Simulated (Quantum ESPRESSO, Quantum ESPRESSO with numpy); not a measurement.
# Band extrema and thermoelectric coefficients of CeO2 (invented, started as CdI2), part 6 of 7

Wanted: the gap, valleys, effective masses and constant-relaxation-time transport of CeO2 (invented, started as CdI2).

Quantum ESPRESSO 7.5; DFT PBE, scalar-relativistic, plane waves, SSSP efficiency pseudopotentials.

So far. Step 4 (Ground state): At this level the gap is 2.30 eV on the k-mesh of the self-consistent run, which can miss the band edges. Step 6 (Bands along a path): On this path the gap is indirect, 2.30 eV, with the valence top between H and A and the conduction bottom at A. The least direct gap is 2.45 eV. The relaxed cell has a = 3.621, c = 5.416 Å (conventional setting).

### 9. Curvature at the band edges

The curvature is taken from levels at small steps around each extremum, in 13 directions and at two step lengths.

Input file bands.in:

```
&control
  verbosity = 'high'
   calculation = 'bands'
   prefix = 'x'
   outdir = './tmp'
   pseudo_dir = './pseudo'
/
&system
  nbnd = 21
   ibrav = 0
   nat = 3
   ntyp = 2
   ecutwfc = 60.0
   ecutrho = 480.0
   occupations = 'fixed'
/
&electrons
  diago_full_acc = .true.
  diago_thr_init = 1.0d-9
   conv_thr = 1.0d-12
   mixing_beta = 0.7
   electron_maxstep = 100
/
ATOMIC_SPECIES
 Ce    140.1160  Ce.upf
 O      15.9990  O.upf
CELL_PARAMETERS angstrom
     3.621493131    0.000000000    0.000000000
    -1.810746566    3.136305051    0.000000000
     0.000000000    0.000000000    5.416138887
ATOMIC_POSITIONS crystal
 Ce     0.000000000   0.000000000   0.000000000
 O      0.333333333   0.666666667   0.167208150
 O      0.666666667   0.333333333   0.832791850
K_POINTS crystal
 159
   0.000000000  0.000000000 -0.500000000 1
   0.023055141 -0.011527571 -0.500000000 1
   0.000000000  0.019966338 -0.500000000 1
   0.000000000  0.000000000 -0.465519789 1
   0.016302447  0.005967110 -0.500000000 1
   0.016302447 -0.022269556 -0.500000000 1
   0.016302447 -0.008151223 -0.475618809 1
   0.016302447 -0.008151223 -0.524381191 1
      [... 151 more points cut here ...]
```

Launch:

```bash
$ OMP_NUM_THREADS=1 mpirun -n 4 pw.x -nk 4 -in bands.in > bands.out
```

What it wrote:

```text
[banner, memory and clock lines left out]
Program PWSCF v.7.5

     file Ce.upf: wavefunction(s)  6S 0P 5D 0D 4F 0F renormalized
     file O.upf: wavefunction(s)  2P renormalized

     Atomic positions and unit cell read from directory:
     ./tmp/x.save/

     Message from routine setup:
     using ibrav=0 with symmetry is DISCOURAGED, use correct ibrav instead

     G-vector sticks info

     bravais-lattice index     =            0
     lattice parameter (alat)  =       6.8436  a.u.
     unit-cell volume          =     415.1379 (a.u.)^3
     number of atoms/cell      =            3
     number of atomic types    =            2
     number of electrons       =        24.00
     number of Kohn-Sham states=           21
     kinetic-energy cutoff     =      60.0000  Ry
     charge density cutoff     =     480.0000  Ry
     Exchange-correlation= SLA  PW   PBX  PBC
                           (   1   4   3   4   0   0   0)

     celldm(1)=   6.843630  celldm(2)=   0.000000  celldm(3)=   0.000000
     celldm(4)=   0.000000  celldm(5)=   0.000000  celldm(6)=   0.000000

     crystal axes: (cart. coord. in units of alat)
               a(1) = (   1.000000   0.000000   0.000000 )
               a(2) = (  -0.500000   0.866025   0.000000 )
               a(3) = (   0.000000   0.000000   1.495554 )

     reciprocal axes: (cart. coord. in units 2 pi/alat)
               b(1) = (  1.000000  0.577350 -0.000000 )
               b(2) = (  0.000000  1.154701  0.000000 )
               b(3) = (  0.000000 -0.000000  0.668648 )

     PseudoPot. # 1 for Ce read from file:
     ./pseudo/Ce.upf
     Pseudo is Projector augmented-wave + core cor, Zval = 12.0
     Shape of augmentation charge: BESSEL
     Using radial grid of 1102 points,  8 beta functions with:
                l(1) =   0
                l(2) =   0
                l(3) =   1
                l(4) =   1
                l(5) =   2
                l(6) =   2
                l(7) =   3
                l(8) =   3
     Q(r) pseudized with 0 coefficients

     PseudoPot. # 2 for O  read from file:
     ./pseudo/O.upf
     Pseudo is Projector augmented-wave + core cor, Zval =  6.0
     Shape of augmentation charge: BESSEL
     Using radial grid of 1095 points,  4 beta functions with:
                l(1) =   0
                l(2) =   0
                l(3) =   1
                l(4) =   1
     Q(r) pseudized with 0 coefficients

     atomic species   valence    mass     pseudopotential
     Ce               12.00   140.11600     Ce( 1.00)
     O                 6.00    15.99900     O ( 1.00)

     12 Sym. Ops., with inversion, found

   Cartesian axes

     site n.     atom                  positions (alat units)
         1        Ce     tau(   1) = (   0.0000000   0.0000000   0.0000000  )
         2        O      tau(   2) = (  -0.0000000   0.5773503   0.2500688  )
         3        O      tau(   3) = (   0.5000000   0.2886751   1.2454853  )

   Crystallographic axes

     site n.     atom                  positions (cryst. coord.)
         1        Ce     tau(   1) = (  0.0000000  0.0000000  0.0000000  )
         2        O      tau(   2) = (  0.3333333  0.6666667  0.1672082  )
         3        O      tau(   3) = (  0.6666667  0.3333333  0.8327919  )

     number of k points=   159
                       cart. coord. in units 2pi/alat
        k(    1) = (   0.0000000   0.0000000  -0.3343242), wk =   0.0125786
        k(    2) = (   0.0230551  -0.0000000  -0.3343242), wk =   0.0125786
        k(    3) = (   0.0000000   0.0230551  -0.3343242), wk =   0.0125786
        k(    4) = (   0.0000000   0.0000000  -0.3112691), wk =   0.0125786
        k(    5) = (   0.0163024   0.0163024  -0.3343242), wk =   0.0125786
        k(    6) = (   0.0163024  -0.0163024  -0.3343242), wk =   0.0125786
        [...]

                       cryst. coord.
        k(    1) = (   0.0000000   0.0000000  -0.5000000), wk =   0.0125786
        k(    2) = (   0.0230551  -0.0115276  -0.5000000), wk =   0.0125786
        k(    3) = (   0.0000000   0.0199663  -0.5000000), wk =   0.0125786
        k(    4) = (   0.0000000   0.0000000  -0.4655198), wk =   0.0125786
        k(    5) = (   0.0163024   0.0059671  -0.5000000), wk =   0.0125786
        k(    6) = (   0.0163024  -0.0222696  -0.5000000), wk =   0.0125786
        [...]

     Dense  grid:    73685 G-vectors     FFT dimensions: (  48,  48,  72)

     Smooth grid:    26067 G-vectors     FFT dimensions: (  36,  36,  54)

     Dynamical RAM for                 wfc:       1.04 MB

     Dynamical RAM for     wfc (w. buffer):       1.04 MB

     Dynamical RAM for           str. fact:       2.25 MB

     Dynamical RAM for           local pot:       0.00 MB

     Dynamical RAM for          nlocal pot:       2.39 MB

     Dynamical RAM for                qrad:       8.44 MB

     Dynamical RAM for          rho,v,vnew:       7.17 MB

     Dynamical RAM for           G-vectors:       4.42 MB

     Dynamical RAM for          h,s,v(r/c):       0.08 MB

     Dynamical RAM for          <psi|beta>:       0.02 MB

     Dynamical RAM for                 psi:       2.09 MB

     Dynamical RAM for                hpsi:       2.09 MB

     Dynamical RAM for                spsi:       2.09 MB

     Dynamical RAM for      wfcinit/wfcrot:       2.10 MB

     Dynamical RAM for           addusdens:     157.41 MB

     The potential is recalculated from file :
     ./tmp/x.save/charge-density

     Starting wfcs are   40 randomized atomic wfcs
     Checking if some PAW data can be deallocated...
       PAW data deallocated on    2 nodes for type:  1
       PAW data deallocated on    2 nodes for type:  2

     Band Structure Calculation
     Davidson diagonalization with overlap

     Computing kpt #:     1  of    40 on this pool

     Computing kpt #:     2  of    40 on this pool

     Computing kpt #:     3  of    40 on this pool

     Computing kpt #:     4  of    40 on this pool

     Computing kpt #:     5  of    40 on this pool

     Computing kpt #:     6  of    40 on this pool

     Computing kpt #:     7  of    40 on this pool

     Computing kpt #:     8  of    40 on this pool

     Computing kpt #:     9  of    40 on this pool

     Computing kpt #:    10  of    40 on this pool

     Computing kpt #:    11  of    40 on this pool

     Computing kpt #:    12  of    40 on this pool

     Computing kpt #:    13  of    40 on this pool

     Computing kpt #:    14  of    40 on this pool

     Computing kpt #:    15  of    40 on this pool

     Computing kpt #:    16  of    40 on this pool

[...]
Computing kpt #:    33  of    40 on this pool

     Computing kpt #:    34  of    40 on this pool

     Computing kpt #:    35  of    40 on this pool

     Computing kpt #:    36  of    40 on this pool

     Computing kpt #:    37  of    40 on this pool

     Computing kpt #:    38  of    40 on this pool

     Computing kpt #:    39  of    40 on this pool

     Computing kpt #:    40  of    40 on this pool

     ethr =  1.00E-09,  avg # of iterations = 32.2

     End of band structure calculation

          k = 0.0000 0.0000-0.3343 (  3326 PWs)   bands (ev):

   -27.7505 -12.5379 -11.0354  -9.8589  -9.8589  -8.1200   1.5447   1.5447
     2.6646   3.4401   4.0583   4.0583   6.6758   6.8956   6.8956   7.2205
     7.7846   7.8814   7.8814  11.0787  11.0787

          k = 0.0231-0.0000-0.3343 (  3318 PWs)   bands (ev):

   -27.7496 -12.5353 -11.0712  -9.8607  -9.8235  -8.1264   1.5501   1.5529
     2.6654   3.4418   4.0564   4.0583   6.6765   6.8954   6.8962   7.2202
     7.7847   7.8755   7.8775  11.0791  11.0871

          k = 0.0000 0.0231-0.3343 (  3316 PWs)   bands (ev):

   -27.7496 -12.5353 -11.0712  -9.8607  -9.8235  -8.1264   1.5501   1.5530
     2.6653   3.4418   4.0565   4.0583   6.6765   6.8954   6.8962   7.2202
     7.7847   7.8755   7.8775  11.0791  11.0871

          k = 0.0000 0.0000-0.3113 (  3326 PWs)   bands (ev):

   -27.7505 -12.5377 -11.0356  -9.8589  -9.8589  -8.1200   1.5447   1.5447
     2.6590   3.4462   4.0585   4.0585   6.6762   6.8956   6.8956   7.2205
     7.7852   7.8814   7.8814  11.0795  11.0795

     [... levels at further points cut ...]
          k = 0.2423 0.3469-0.3609 (  3251 PWs)   bands (ev):

   -27.5438 -13.3954 -12.2404 -10.3916  -8.9095  -7.6771   2.5156   2.7892
     3.0047   3.6594   4.1355   4.3765   6.8266   6.8805   6.9613   7.0739
     7.1773   7.3986   7.7662  11.3520  11.3684

     XML data file, pseudopotentials, collected wavefunctions
```

It took 32 s on 4 MPI ranks of Arm Neoverse V2, shared host; peak memory 0.23 GiB; 2.2 min of CPU time.

This step gave:

```
gap                             : 2.297 eV
least direct gap at the extrema : 2.451 eV
```

Principal masses from central differences at 0.008 and 0.03 1/Å; none where several bands meet, where no mass tensor could be fitted or where the gap at the point is too small for a parabola; 0.04 and 0.08 1/Å away from Γ, extrapolated to zero step, since the plane-wave count jumps with k. Band extrema:

| band | point | k1 | k2 | k3 | valleys in the zone | degeneracy | E - E_VBM (eV) | direct gap there (eV) | m1 (m_e) | m2 (m_e) | m3 (m_e) | DOS mass of one valley (m_e) | conductivity mass (m_e) | non-parabolicity (1/eV) |
| --- | --- | --- | --- | --- | --- | --- | --- | --- | --- | --- | --- | --- | --- | --- |
| conduction | A | 0 | 0 | 0.5 | 1 | 1 | 2.297 | 2.618 | 9.48 | 9.51 | 18.1 | 11.8 | 11.3 | - |
| conduction | M | 0 | -0.5 | 0 | 3 | 1 | 2.435 | 2.566 | - | - | - | - | - | - |
| valence | (0.22,0.22,-0.5) | 0.2157 | 0.2157 | 0.5 | 6 | 1 | 0 | 2.451 | 1.33 | 9.74 | 22.5 | 6.62 | 3.33 | - |

Cartesian directions of the cell. Directional masses, by row:

| band | point | branch from the edge | offset from the edge (eV) | m along 100 (m_e) | m along 010 (m_e) | m along 001 (m_e) | m along 110 (m_e) | m along 101 (m_e) | m along 011 (m_e) | m along 111 (m_e) |
| --- | --- | --- | --- | --- | --- | --- | --- | --- | --- | --- |
| conduction | A | 1 | 0 | 9.43 | 9.46 | 18.2 | 9.57 | 12.4 | 12.5 | 11.2 |
| conduction | M | 1 | 0 | 3.28 | 9.74 | - | 4.9 | 6.35 | 16.5 | 7.08 |
| conduction | M | 2 | 0.0219 | 13.8 | 4.95 | - | 7.25 | 25.8 | 9.63 | 10.6 |
| valence | (0.22,0.22,-0.5) | 1 | 0 | 4.49 | 1.73 | 10.1 | 1.42 | 5.76 | 3.01 | 1.97 |

The refined gap is 2.297 eV, within a few meV of the value on the ground-state mesh. Spin–orbit coupling is left out, and with these heavy atoms it can move the edges and change the masses.

### 10. Transport from the interpolated bands

The bands are interpolated by star functions and summed on a fine mesh. With rigid bands and one relaxation time τ, the Seebeck coefficient is free of τ and the conductivities scale with it.

This step: DFT PBE, scalar-relativistic, plane waves, SSSP efficiency pseudopotentials (Quantum ESPRESSO with numpy post-processing).

This step gave:

* hole density-of-states mass at 300 K: 20.3 m_e, all valleys
* electron density-of-states mass at 300 K: 13.8 m_e, all valleys; rough where light
* gap used: 2.297 eV

[end of part 6 of 7]

[Launcher and loader lines and one remark on files are left out of these logs.]

[Logs are printed without paths, hosts, clocks, repeated set-up lines and the standing remarks that a program may print on its own settings, such as how far it seeks lower states.]

[Hosts, paths, dates, database ids (printed as entryN), source tags and the programs' standing remarks are cut or masked in the printed files.]
